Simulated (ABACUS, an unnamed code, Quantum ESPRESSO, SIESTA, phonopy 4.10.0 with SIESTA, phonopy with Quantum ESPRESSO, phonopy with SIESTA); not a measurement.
## InH3 (Pm-3m): modes at Γ in several programs: from forces to phonons, SIESTA LDA SZP (own cell)

phonopy 4.10.0 with SIESTA 5.4.2; DFT LDA, numerical atomic orbitals (SZP), PseudoDojo norm-conserving pseudopotentials converted to PSML.

The structure was built from a prototype and need not be the compound's stable phase.

It takes space group Pm-3m (No. 221, cubic). The conventional cell has a = 3.766 Å, b = 3.766 Å, c = 3.766 Å, α = 90.00°, β = 90.00°, γ = 90.00°. Nearest to In lie 6 H at 1.88 Å. H has 2 In at 1.88 Å nearest. Farther neighbours are not listed.

Numbers from this step:

| Quantity | Value |
| --- | --- |
| highest optical zone-centre mode (no LO-TO term) | 1686 cm⁻¹ |
| lowest optical zone-centre mode | 217.8 cm⁻¹ |

No LO-TO term; unit eigenvectors of the mass-weighted matrix. The modes at Γ (shares of kinetic energy by element, %):

```
mode  frequency (cm⁻¹)  symmetry  In %  H %
   1               0.0       T1u    97    3
   2               0.0       T1u    97    3
   3               0.0       T1u    97    3
   4             217.8       T1u     2   98
   5             217.8       T1u     2   98
   6             217.8       T1u     2   98
   7             300.3       T2u     0  100
   8             300.3       T2u     0  100
   9             300.3       T2u     0  100
  10            1686.4       T1u     0  100
  11            1686.4       T1u     0  100
  12            1686.4       T1u     0  100
```

Displacements in mode 6 (217.8 cm⁻¹), the largest set to 1:
```
In1  0.00  0.01 -0.02
H2   0.05 -0.52  1.00
H3   0.20 -0.13  1.00
H4   0.20 -0.52  0.26
```

Displacements in mode 10 (1686.4 cm⁻¹), the largest set to 1:
```
In1  0.00  0.00 -0.01
H2   0.00  0.09 -0.13
H3   0.00 -0.68 -0.13
H4   0.00  0.09  1.00
```

The highest optical mode goes from 1561 cm⁻¹ in the first level to 1686 cm⁻¹, in a cell 1.9 % smaller, which alone would push it that way.

What was run to get this?

The system, level and task follow from the heading and the kind of results. Meshes, cutoffs and thresholds can't be read from the results; these are the ones that the run used.

The input, phonons.py:

```python
import numpy as np
import phonopy

ph = phonopy.load('phonopy_disp.yaml', produce_fc=False, is_nac=False)
f = np.load('forces.npy')
ph.forces = f - f.mean(axis=1, keepdims=True)
ph.produce_force_constants()
ph.symmetrize_force_constants()
ph.run_qpoints([[0, 0, 0]])
print('THz', np.round(ph.qpoints.frequencies[0], 3))
ph.set_irreps([0, 0, 0], degeneracy_tolerance=0.05)
ph.show_irreps()
```

Launch:

```sh
> python phonons.py
```

Measured cost: 78 s on 2 threads of Intel Xeon Platinum 8559C (Emerald Rapids), shared host (SIESTA, forces on displaced supercells, LDA, InH3, 4 atoms, k-mesh 12×12×12, basis SZP, supercell 1×1×1).

[Host names and launcher messages were left out of these logs when they were recorded.]

[Logs are printed without paths, hosts, clocks, repeated set-up lines and the standing remarks that a program may print on its own settings, such as how far it seeks lower states.]

[Hosts, paths, dates, database ids (printed as entryN), source tags and the programs' standing remarks are cut or masked in the printed files.]

[This study's Quantum ESPRESSO runs used version 7.5.]
